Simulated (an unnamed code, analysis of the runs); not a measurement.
# A homologous series of junctions, from trans-(CH=CH)1 chain with thiolate ends, between Au (111) faces with adatoms, part 5 of 5

Wanted: G and thermopower along the series, and a fit against length.

unnamed code; DFT PBE, plane waves, PAW; relaxation of a junction, electrodes held but for their tips (the session's first sound run).

So far, conductance of the junction (G₀): step 3 (transmission between the leads, 80 atoms, molecule oligoene …) 0.801; step 6 (84 atoms, molecule oligoene 2, thiolate ends, units 2) 0.766; step 9 (88 atoms, molecule oligoene 3, thiolate ends, units 3) 0.715.

**11. Relaxing the junction, 92 atoms, molecule oligoene 4, thiolate ends, units 4**

This step: DFT PBE, plane waves, PAW; relaxation of a junction, electrodes held but for their tips (unnamed code).

System of this step: trans-(CH=CH)4 chain with thiolate ends, between Au (111) faces with adatoms. The cell holds 92 atoms: 74 Au, 2 S, 8 C and 8 H. Its edges and angles: a = 8.825 Å, b = 8.825 Å, c = 35.896 Å, α = 90.0°, β = 90.0°, γ = 60.0°. Electrodes: Au (111) 3x3 face with an adatom; the apex atoms were set 14.616 Å apart; the free molecule is S/C=C/C=C/C=C/C=C/S. Regions: lower lead, 37 atoms (37 Au); bridge, 18 atoms (2 S, 8 C and 8 H); upper lead, 37 atoms (37 Au). The structure is stacked along c, and the current runs across the ab planes.

The bridge and the electrodes' tips relax, while 72 atoms stay at the lead's spacing, so that the ends still repeat as a lead.

input.yaml reads:

```yaml
crystal:
  lattice:
    - [8.8246926292, 0.0, 0.0]
    - [4.4123463146, 7.6424079975, 0.0]
    - [0.0, 0.0, 35.8957975127]
  atoms:
    - { symbol: Au, position: [0.722222222, 0.722222222, 0.0] }
    - { symbol: Au, position: [0.722222222, 0.055555556, 0.0] }
    - { symbol: Au, position: [0.722222222, 0.388888889, 0.0] }
    - { symbol: Au, position: [0.055555556, 0.722222222, 0.0] }
    - { symbol: Au, position: [0.055555556, 0.055555556, 0.0] }
    - { symbol: Au, position: [0.055555556, 0.388888889, 0.0] }
    - { symbol: Au, position: [0.388888889, 0.722222222, 0.0] }
    - { symbol: Au, position: [0.388888889, 0.055555556, 0.0] }
    - { symbol: Au, position: [0.388888889, 0.388888889, 0.0] }
    - { symbol: Au, position: [0.833333333, 0.833333333, 0.066909702] }
    - { symbol: Au, position: [0.833333333, 0.166666667, 0.066909702] }
    - { symbol: Au, position: [0.833333333, 0.5, 0.066909702] }
    - { symbol: Au, position: [0.166666667, 0.833333333, 0.066909702] }
    - { symbol: Au, position: [0.166666667, 0.166666667, 0.066909702] }
    - { symbol: Au, position: [0.166666667, 0.5, 0.066909702] }
    - { symbol: Au, position: [0.5, 0.833333333, 0.066909702] }
    - { symbol: Au, position: [0.5, 0.166666667, 0.066909702] }
    - { symbol: Au, position: [0.5, 0.5, 0.066909702] }
    - { symbol: Au, position: [0.944444444, 0.944444444, 0.133819404] }
    - { symbol: Au, position: [0.944444444, 0.277777778, 0.133819404] }
    - { symbol: Au, position: [0.944444444, 0.611111111, 0.133819404] }
    - { symbol: Au, position: [0.277777778, 0.944444444, 0.133819404] }
    - { symbol: Au, position: [0.277777778, 0.277777778, 0.133819404] }
    - { symbol: Au, position: [0.277777778, 0.611111111, 0.133819404] }
    - { symbol: Au, position: [0.611111111, 0.944444444, 0.133819404] }
    - { symbol: Au, position: [0.611111111, 0.277777778, 0.133819404] }
    - { symbol: Au, position: [0.611111111, 0.611111111, 0.133819404] }
    - { symbol: Au, position: [0.055555556, 0.055555556, 0.200729106] }
    - { symbol: Au, position: [0.055555556, 0.388888889, 0.200729106] }
    - { symbol: Au, position: [0.055555556, 0.722222222, 0.200729106] }
[... 56 atom lines left out ...]
    - { symbol: Au, position: [0.944444444, 0.611111111, 0.933090298] }
    - { symbol: Au, position: [0.944444444, 0.944444444, 0.933090298] }
    - { symbol: Au, position: [0.944444444, 0.277777778, 0.933090298] }
    - { symbol: Au, position: [0.277777778, 0.611111111, 0.933090298] }
    - { symbol: Au, position: [0.277777778, 0.944444444, 0.933090298] }
    - { symbol: Au, position: [0.277777778, 0.277777778, 0.933090298] }
kpoints:
  mp_grid: { grid: [2, 2, 1] }
scf:
  occupations: { method: fermi_dirac, width: 0.1 }
hamiltonian:
  xc: pbe
relax:
  constraints:
    - { sites: [0, 1, 2, 3, 4, 5, 6, 7, 8, 9, 10, 11, 12, 13, 14, 15, 16, 17, 18, 19, 20, 21, 22, 23, 24, 25, 26, 27, 28, 29, 30, 31, 32, 33, 34, 35, 56, 57, 58, 59, 60, 61, 62, 63, 64, 65, 66, 67, 68, 69, 70, 71, 72, 73, 74, 75, 76, 77, 78, 79, 80, 81, 82, 83, 84, 85, 86, 87, 88, 89, 90, 91] }
  f_tol: 0.05
  max_steps: 35
```

On the command line:

```bash
$ dft run input.yaml --threads 16 --pin off --max-ram 61440MiB --backend cuda --events-out ev --progress --plain --runs-dir out --max-vram 78GiB
```

Numbers of over 12 decimals in the logs are rounded to 6 here.

The log of the run:

```text
[...]
SCF 1 converged in 7 iterations: F = -976979.512507 eV  dr2 = 5.05e-5
[...]
SCF 2 converged in 6 iterations: F = -976979.698227 eV  dr2 = 7.20e-5
[...]
SCF 3 converged in 5 iterations: F = -976979.851722 eV  dr2 = 4.60e-5
[...]
SCF 4 converged in 5 iterations: F = -976979.876457 eV  dr2 = 3.48e-5
[...]
SCF 5 converged in 4 iterations: F = -976979.884023 eV  dr2 = 1.87e-5
[...]
- { symbol: H, position: [0.721613, 0.499391, 0.544141] }
    - { symbol: H, position: [0.425235, 0.492331, 0.589007] }
    - { symbol: Au, position: [0.496247, 0.504144, 0.672941] }
    - { symbol: Au, position: [0.277778, 0.277777778, 0.732361] }
    - { symbol: Au, position: [0.277778, 0.611111111, 0.732361] }
[...]
- { symbol: Au, position: [0.944444, 0.277777778, 0.933090] }
    - { symbol: Au, position: [0.277778, 0.611111111, 0.933090] }
    - { symbol: Au, position: [0.277777778, 0.944444444, 0.933090] }
    - { symbol: Au, position: [0.277778, 0.277777778, 0.933090] }
[key lines of the parts left out:]
SCF converged after 5 iterations
```

It took 11 s on 1 × NVIDIA GB200 with 16 threads of Arm Neoverse V2, shared host; peak memory 1.9 GiB.

Relaxation path:

| step | energy less that of the first step (eV) | largest force component (eV/Å) |
| --- | --- | --- |
| 1 | 0.0000 | 2.2245 |
| 2 | -0.1857 | 1.2816 |
| 3 | -0.3392 | 0.6392 |
| 4 | -0.3640 | 0.3508 |
| 5 | -0.3715 | 0.0331 |
| 6 | -0.3715 | 0.0337 |

The atoms that moved most (Å):

| atom | dx | dy | dz | length |
| --- | --- | --- | --- | --- |
| S47 | -0.161 | -0.001 | 0.020 | 0.162 |
| S38 | 0.161 | 0.001 | -0.020 | 0.162 |
| H55 | -0.089 | -0.059 | -0.075 | 0.130 |
| H48 | 0.089 | 0.059 | 0.075 | 0.130 |
| Au56 | -0.015 | 0.032 | 0.101 | 0.107 |
| Au37 | 0.015 | -0.032 | -0.101 | 0.107 |
| C46 | -0.070 | -0.036 | -0.002 | 0.079 |
| C39 | 0.070 | 0.036 | 0.002 | 0.079 |

The largest force component on a free atom ends at 0.034 eV/Å, under the limit of 0.05. The apex atoms end 14.82 Å apart, and their nearest bridge atoms lie at 2.29 Å (Au–S) and 2.29 Å (Au–S).

**12. The open system, 92 atoms, molecule oligoene 4, thiolate ends, units 4**

This step: DFT PBE, plane waves, PAW; transmission of a junction between electrodes (unnamed code).

The transmission is computed for this geometry in the same way.

input.yaml reads:

```yaml
crystal:
  lattice:
    - [8.8246926292, 0.0, 0.0]
    - [4.4123463146, 7.6424079975, 0.0]
    - [0.0, 0.0, 35.8957975127]
  atoms:
    - { symbol: Au, position: [0.722222222, 0.722222222, 8.0e-10] }
    - { symbol: Au, position: [0.722222222, 0.055555556, 8.0e-10] }
    - { symbol: Au, position: [0.722222222, 0.388888889, 8.0e-10] }
    - { symbol: Au, position: [0.055555556, 0.722222222, 8.0e-10] }
    - { symbol: Au, position: [0.055555556, 0.055555556, 8.0e-10] }
    - { symbol: Au, position: [0.055555556, 0.388888889, 8.0e-10] }
    - { symbol: Au, position: [0.388888889, 0.722222222, 8.0e-10] }
    - { symbol: Au, position: [0.388888889, 0.055555556, 8.0e-10] }
    - { symbol: Au, position: [0.388888889, 0.388888889, 8.0e-10] }
    - { symbol: Au, position: [0.833333333, 0.833333333, 0.0669097028] }
    - { symbol: Au, position: [0.833333333, 0.166666667, 0.0669097028] }
    - { symbol: Au, position: [0.833333333, 0.5, 0.0669097028] }
    - { symbol: Au, position: [0.166666667, 0.833333333, 0.0669097028] }
    - { symbol: Au, position: [0.166666667, 0.166666667, 0.0669097028] }
    - { symbol: Au, position: [0.166666667, 0.5, 0.0669097028] }
    - { symbol: Au, position: [0.5, 0.833333333, 0.0669097028] }
    - { symbol: Au, position: [0.5, 0.166666667, 0.0669097028] }
    - { symbol: Au, position: [0.5, 0.5, 0.0669097028] }
    - { symbol: Au, position: [0.944444444, 0.944444444, 0.1338194048] }
    - { symbol: Au, position: [0.944444444, 0.277777778, 0.1338194048] }
    - { symbol: Au, position: [0.944444444, 0.611111111, 0.1338194048] }
    - { symbol: Au, position: [0.277777778, 0.944444444, 0.1338194048] }
    - { symbol: Au, position: [0.277777778, 0.277777778, 0.1338194048] }
    - { symbol: Au, position: [0.277777778, 0.611111111, 0.1338194048] }
    - { symbol: Au, position: [0.611111111, 0.944444444, 0.1338194048] }
    - { symbol: Au, position: [0.611111111, 0.277777778, 0.1338194048] }
    - { symbol: Au, position: [0.611111111, 0.611111111, 0.1338194048] }
    - { symbol: Au, position: [0.055555556, 0.055555556, 0.2007291073] }
    - { symbol: Au, position: [0.055555556, 0.388888889, 0.2007291073] }
    - { symbol: Au, position: [0.055555556, 0.722222222, 0.2007291073] }
[... 56 atom lines left out ...]
    - { symbol: Au, position: [0.944444444, 0.611111111, 0.9330902988] }
    - { symbol: Au, position: [0.944444444, 0.944444444, 0.9330902988] }
    - { symbol: Au, position: [0.944444444, 0.277777778, 0.9330902988] }
    - { symbol: Au, position: [0.277777778, 0.611111111, 0.9330902988] }
    - { symbol: Au, position: [0.277777778, 0.944444444, 0.9330902988] }
    - { symbol: Au, position: [0.277777778, 0.277777778, 0.9330902988] }
kpoints:
  mp_grid: { grid: [4, 4, 1] }
scf:
  occupations: { method: fermi_dirac, width: 0.1 }
hamiltonian:
  xc: pbe
output:
  transmission: { leads: [[83, 0]], e_range: [-0.7, 0.7], de: 0.035, kmesh: [4, 4] }
  dos: { projected: true, e_range: [-5, 4] }
  write_potential: true
  write_density: true
  volumetric_format: npy
```

The log of the run:

```text
[...]
Crystal: 92 atoms, lattice volume = 2420.881 Å³
Basis set: ecut = 420 eV, 47273 PW (Γ)
Bands: 875, of which v1, the nominal top of the filled ones, is band 729 counted from 1 (728 counted from 0)
Symmetry: 2 space group operations
[...]
k-points: 10 of 16
[...]
transmission: 540 of 540 steps passed
[...]
SCF converged after 10 iterations
[...]
--- Transmission ---
  basis      : 595 plane waves across, 54 finite elements along
  points     : 10, standing for a mesh of 4 x 4
  on the GPU : 10 of these points
[...]
filled         : 2.6 meV over the level at which it is neutral
    channels       : 7.687500e0 a spin
[...]
junction   : crystal 0 to crystal 0, -0.50 to 32.99 Å
    transmission   : 8.885211e-1 a spin
[...]
resistance     : 1.1694e-2 Ω µm² beyond half of each lead's own
```

The job ended after 2.9 min (1 × NVIDIA GB200 with 16 threads; peak memory 19 GiB).

The conductance is 0.679 G₀; the transmission at the nearest energy alone would give 0.889 G₀, so T(E) varies within the thermal window. The conductance is 0.95 times that of the last run that gave one. The lead's Hamiltonian steps by 23.5 meV, which the program lets pass, though it counts in the error estimate. The largest term of the program's error estimate is 54 %, from the steps of its leads' Hamiltonians or their offsets.

**13. The series together**

Times are for 1 × NVIDIA GB200 with 16 threads of Arm Neoverse V2, shared host. The series side by side:

| no. | molecule | units | transmission at the energy nearest the Fermi level, one spin | step of the lead's Hamiltonian (meV) | conductance of the junction (S/m²) | conductance of the junction (G₀) | added resistance times area (Ω um²) | time | memory (GiB) |
| --- | --- | --- | --- | --- | --- | --- | --- | --- | --- |
| 1 | oligoene 1, thiolate ends | 1 | 0.8579 | 23.1 | 9.20e13 | 0.8011 | 0.009733 | 2.8 min | 17 |
| 2 | oligoene 2, thiolate ends | 2 | 0.8605 | 23.7 | 8.80e13 | 0.7658 | 0.01023 | 2.7 min | 18 |
| 3 | oligoene 3, thiolate ends | 3 | 0.8976 | 23 | 8.22e13 | 0.7154 | 0.01103 | 2.9 min | 18 |
| 4 | oligoene 4, thiolate ends | 4 | 0.8885 | 23.5 | 7.80e13 | 0.6786 | 0.01169 | 2.9 min | 19 |

The runs together. Table of transmission by energy, zero at the Fermi level:

| energy (eV) | oligoene 1, thiolate ends, 1 | oligoene 2, thiolate ends, 2 | oligoene 3, thiolate ends, 3 | oligoene 4, thiolate ends, 4 |
| --- | --- | --- | --- | --- |
| -0.700 | 0.0565 | 0.0380 | 0.0219 | 0.0225 |
| -0.630 | 0.0621 | 0.0404 | 0.0220 | 0.0210 |
| -0.560 | 0.0702 | 0.0444 | 0.0230 | 0.0207 |
| -0.490 | 0.0826 | 0.0510 | 0.0254 | 0.0218 |
| -0.420 | 0.106 | 0.0640 | 0.0310 | 0.0256 |
| -0.350 | 0.142 | 0.0851 | 0.0405 | 0.0324 |
| -0.280 | 0.211 | 0.128 | 0.0588 | 0.0457 |
| -0.210 | 0.345 | 0.206 | 0.0966 | 0.0751 |
| -0.140 | 0.596 | 0.397 | 0.201 | 0.158 |
| -0.070 | 0.936 | 0.833 | 0.575 | 0.493 |
| -0.035 | 0.963 | 0.964 | 0.897 | 0.867 |
| 0.000 | 0.858 | 0.861 | 0.898 | 0.888 |
| 0.070 | 0.509 | 0.416 | 0.327 | 0.270 |
| 0.140 | 0.281 | 0.198 | 0.127 | 0.0990 |
| 0.210 | 0.163 | 0.106 | 0.0629 | 0.0488 |
| 0.280 | 0.125 | 0.0770 | 0.0461 | 0.0350 |
| 0.350 | 0.159 | 0.0648 | 0.0367 | 0.0256 |
| 0.420 | 0.0624 | 0.0334 | 0.0184 | 0.0148 |
| 0.490 | 0.0423 | 0.0239 | 0.0134 | 0.0112 |
| 0.560 | 0.0335 | 0.0189 | 0.0108 | 0.00925 |
| 0.630 | 0.0278 | 0.0156 | 0.00907 | 0.00808 |
| 0.700 | 0.0238 | 0.0133 | 0.00791 | 0.00736 |

**14. Conductance and thermopower from T(E), 92 atoms**

This step: Landauer integrals over the computed T(E), interpolated linearly between its energies (analysis of the runs above).

T(E) held rigid; rough near sharp steps of T(E). Table of conductance at 300 K by shift of the leads' level:

| shift of the leads' level (eV) | conductance at 300 K (G₀) |
| --- | --- |
| -0.350 | 0.0342 |
| -0.300 | 0.0443 |
| -0.250 | 0.0628 |
| -0.200 | 0.101 |
| -0.150 | 0.185 |
| -0.100 | 0.364 |
| -0.050 | 0.609 |
| 0.000 | 0.665 |
| 0.050 | 0.447 |
| 0.100 | 0.229 |
| 0.150 | 0.115 |
| 0.200 | 0.0649 |
| 0.250 | 0.0434 |
| 0.300 | 0.0331 |
| 0.350 | 0.0253 |

The thermopower is 19.8 μV/K. The Lorenz ratio is 0.55, where the Wiedemann-Franz law gives 1. These values rest on a semilocal level alignment and on the mesh across the current. Moving the level by up to 0.1 eV either way gives -85 to 103 μV/K.

**15. The trend**

This step: exponential fit of the conductance against length (analysis of the runs above).

A straight line through the logarithm tests for exponential decay.

Table of conductance at 300 K, interpolated from T(E) by repeat units:

| repeat units (unit) | conductance at 300 K, interpolated from T(E) (G₀) |
| --- | --- |
| 1.00 | 0.796 |
| 2.00 | 0.758 |
| 3.00 | 0.703 |
| 4.00 | 0.665 |

Least-squares line through the logarithm of the conductance at 300 K, interpolated from T(E) (ln values against repeat units). The fit:

| slope | intercept | r.m.s. residual | points |
| --- | --- | --- | --- |
| -0.0617 | -0.1623 | 0.005453 | 4 |

By hand, from the ends of the series: β = ln(0.796 / 0.665) / (4 − 1) = 0.06 a unit.

**16. The decay a length**

The same fit against the distance of the apex atoms as built gives a decay per Å, which compares across series.

Table of conductance at 300 K, interpolated from T(E) by distance of the apex atoms as built:

| distance of the apex atoms as built (Å) | conductance at 300 K, interpolated from T(E) (G₀) |
| --- | --- |
| 7.51 | 0.796 |
| 9.84 | 0.758 |
| 12.22 | 0.703 |
| 14.62 | 0.665 |

Least-squares line through the logarithm of the conductance at 300 K, interpolated from T(E) (ln values against distance of the apex atoms as built). The fit:

| slope | intercept | r.m.s. residual | points |
| --- | --- | --- | --- |
| -0.02605 | -0.02875 | 0.005262 | 4 |

The line has a slope of -0.0261 per Å in ln G, and the 4 points scatter about it by 0.0053.

**17. Thermopower against length**

This step: linear fit of the thermopower against length (analysis of the runs above).

In tunnelling off resonance the thermopower changes about linearly with length; a straight line tests that.

Table of thermopower at 300 K by repeat units:

| repeat units (unit) | thermopower at 300 K (μV/K) |
| --- | --- |
| 1.00 | 23.7 |
| 2.00 | 24.6 |
| 3.00 | 18.8 |
| 4.00 | 19.8 |

Least-squares line through the thermopower at 300 K (values against repeat units). The fit:

| slope | intercept | r.m.s. residual | points |
| --- | --- | --- | --- |
| -1.761 | 26.13 | 1.523 | 4 |

The line has a slope of -1.76 μV/K a repeat unit, and the 4 points scatter about it by 1.5 μV/K.

**18. What came out**

* conductance, trans-(CH=CH)1 chain with thiolate ends: 0.801 G₀
* thermopower, trans-(CH=CH)1 chain with thiolate ends: 23.7 μV/K
* conductance, trans-(CH=CH)2 chain with thiolate ends: 0.766 G₀
* thermopower, trans-(CH=CH)2 chain with thiolate ends: 24.6 μV/K
* conductance, trans-(CH=CH)3 chain with thiolate ends: 0.715 G₀
* thermopower, trans-(CH=CH)3 chain with thiolate ends: 18.8 μV/K
* conductance, trans-(CH=CH)4 chain with thiolate ends: 0.679 G₀ (one error term of 54 %, so a rough value at best)
* thermopower, trans-(CH=CH)4 chain with thiolate ends: 19.8 μV/K (rough, as the conductance is)
* decay constant a repeat unit: 0.06
* decay constant a length: 0.026 per Å

What this shows: The fitted decay constant is 0.062 a repeat unit, or 0.026 per Å. The conductance changes little with length, as where states that span the bridge lie at the Fermi level. A plain interpolation of the computed T(E) gives 0.665 G₀ for that run; the program's 0.679 G₀ comes from its own average, which also places band edges between the computed energies. In the first junction the transmission at the Fermi level is large, so states of the bridge and its contacts reach the Fermi level; how far they do hangs on a level alignment that a semilocal functional gives only roughly. The mesh of 4 × 4 points across the current is coarse: where the lead's channel count steps, T(E) can show bumps that belong to the mesh. Transport is coherent and elastic here: the atoms are frozen, so scattering by vibrations plays no part. The free region is short: held atoms still bear up to 0.6 eV/Å after a relaxation. Spin-orbit coupling is left out, which matters for the bands of heavy atoms. One term of the program's error estimate for a conductance, of a junction or of the perfect wire, reaches 54 % in this session.

[Logs are printed without paths, hosts, clocks, repeated set-up lines and the standing remarks that a program may print on its own settings, such as how far it seeks lower states.]

[Hosts, paths, dates, database ids (printed as entryN), source tags and the programs' standing remarks are cut or masked in the printed files.]
